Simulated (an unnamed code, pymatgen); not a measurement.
# InCu2SiS4: calculated diffraction lines

Space group I-42m (no. 121), a = 5.7748 Å, c = 9.7658 Å.

```csv
site,atom,x,y,z
2a,In,0,0,0
4d,Cu,1/2,0,1/4
8i,S,0.7918,0.7918,0.3638
2b,Si,1/2,1/2,0
```

The structure is made up (other elements in a known structure type) and was relaxed with DFT (PBE) in that symmetry; it need not be stable.

Give the powder pattern for X-rays of λ = 0.6199 Å, 2θ from 0° to 25° (lines of intensity 1 or more; no thermal factor).

```csv
2θ (°),d (Å),I,hkl
7.150,4.9708,11.4,101
11.357,3.1324,100.0,112
12.325,2.8874,12.0,200
12.550,2.8358,11.1,103
14.262,2.4967,16.1,211
14.587,2.4414,3.4,004
17.464,2.0417,23.9,220
17.625,2.0232,3.5,213
18.892,1.8886,5.8,301
19.140,1.8643,38.5,204
19.288,1.8502,2.6,105
20.880,1.7105,35.2,312
22.828,1.5662,5.6,224
22.953,1.5578,2.7,215
23.659,1.5119,12.6,116
24.795,1.4437,6.9,400
24.910,1.4371,5.5,323
```

The strongest lines are 112 at 11.36°, 204 at 19.14° and 312 at 20.88°. Calculated with pymatgen: kinematic powder X-ray diffraction, neutral independent atoms without anomalous dispersion, Lorentz-polarisation factor of an unpolarised beam without monochromator.

Intensity goes as |F|² × multiplicity × Lorentz-polarisation factor, with F = Σ f exp(−B s²) × Σ exp 2πi(hx + ky + lz) over the elements, s = sin θ/λ (f in electrons):

| hkl | s (Å⁻¹) | In: f·T × phase sum | Cu: f·T × phase sum | S: f·T × phase sum | Si: f·T × phase sum | abs F | m | LP | I |
| --- | --- | --- | --- | --- | --- | --- | --- | --- | --- |
| 112 | 0.160 | 42.05 × (2.00) | 25.03 × (4.00) | 12.28 × (-0.08+7.39i) | 10.54 × (2.00) | 223.6 | 8 | 201.3 | 100.0 |
| 224 | 0.319 | 33.01 × (2.00) | 19.15 × (4.00) | 8.74 × (-5.75-0.56i) | 7.99 × (2.00) | 108.4 | 8 | 48.2 | 5.6 |
| 220 | 0.245 | 37.03 × (2.00) | 21.87 × (4.00) | 10.04 × (5.99) | 8.92 × (2.00) | 239.5 | 4 | 83.8 | 23.9 |

For 112, |F| is 74 % of what all atoms in phase would give; for 224 it is 47 %.

Give the powder pattern for neutrons of λ = 1.594 Å (absorption by In left out), 2θ from 0° to 55° (lines of intensity 0.5 or more; isotropic B of 0.45 Å² (In), 0.5 Å² (Cu), 0.49 Å² (S) and 0.54 Å² (Si)).

| 2θ (°) | d (Å) | I | hkl |
| --- | --- | --- | --- |
| 18.453 | 4.9708 | 1.5 | 101 |
| 18.788 | 4.8829 | 7.1 | 002 |
| 22.510 | 4.0834 | 5.3 | 110 |
| 29.480 | 3.1324 | 100.0 | 112 |
| 32.046 | 2.8874 | 12.2 | 200 |
| 32.646 | 2.8358 | 0.7 | 103 |
| 37.231 | 2.4967 | 3.8 | 211 |
| 37.407 | 2.4854 | 3.2 | 202 |
| 38.106 | 2.4414 | 3.7 | 004 |
| 44.710 | 2.0955 | 4.9 | 114 |
| 45.954 | 2.0417 | 33.6 | 220 |
| 46.399 | 2.0232 | 1.8 | 213 |
| 49.923 | 1.8886 | 1.5 | 301 |
| 50.062 | 1.8837 | 4.4 | 222 |
| 50.618 | 1.8643 | 59.7 | 204 |
| 51.753 | 1.8262 | 4.5 | 310 |

The strongest lines are 112 at 29.48°, 204 at 50.62° and 220 at 45.95°. Calculated with pymatgen: kinematic powder neutron diffraction, constant wavelength, bound coherent scattering lengths of natural elements, Lorentz factor 1/(sin² θ cos θ), nuclear scattering alone.

Intensity goes as |F|² × multiplicity × Lorentz factor, with F = Σ b exp(−B s²) × Σ exp 2πi(hx + ky + lz) over the elements, s = sin θ/λ (b in fm):

| hkl | s (Å⁻¹) | In: b·T × phase sum | Cu: b·T × phase sum | S: b·T × phase sum | Si: b·T × phase sum | abs F | m | L | I |
| --- | --- | --- | --- | --- | --- | --- | --- | --- | --- |
| 112 | 0.160 | 4.02 × (2.00) | 7.62 × (4.00) | 2.81 × (-0.08+7.39i) | 4.09 × (2.00) | 50.9 | 8 | 16.0 | 100.0 |
| 200 | 0.173 | 4.01 × (2.00) | 7.60 × (4.00) | 2.81 × (-6.92) | 4.08 × (2.00) | 27.2 | 4 | 13.7 | 12.2 |
| 002 | 0.102 | 4.05 × (2.00) | 7.68 × (-4.00) | 2.83 × (-1.12) | 4.13 × (2.00) | 17.5 | 2 | 38.0 | 7.1 |

For 112, |F| is 74 % of what all atoms in phase would give; for 002 it is 25 %.

Scattering powers: In Z = 49, b = 4.065 fm, Cu Z = 29, b = 7.718 fm, S Z = 16, b = 2.847 fm and Si Z = 14, b = 4.1491 fm.

Natural In absorbs thermal neutrons strongly, which the calculation leaves out; a real measurement needs a thin or isotope-enriched sample.

What the underlying runs cost (InCu2SiS4), all on 4 threads of Arm Neoverse V1, shared host:

| program | run | level | atoms | k-mesh | cutoff | wall time |
| --- | --- | --- | --- | --- | --- | --- |
| pymatgen | X-ray powder pattern | – | – | – | – | 1.4 s |
| pymatgen | neutron powder pattern | – | – | – | – | 1.5 s |
| unnamed code | cell relaxation | PBE, spin-polarised | 8 | 7×7×7 | 420 eV | 2.6 min |

[Logs are printed without paths, hosts, clocks, repeated set-up lines and the standing remarks that a program may print on its own settings, such as how far it seeks lower states.]

[A formula made up here can match a known compound.]
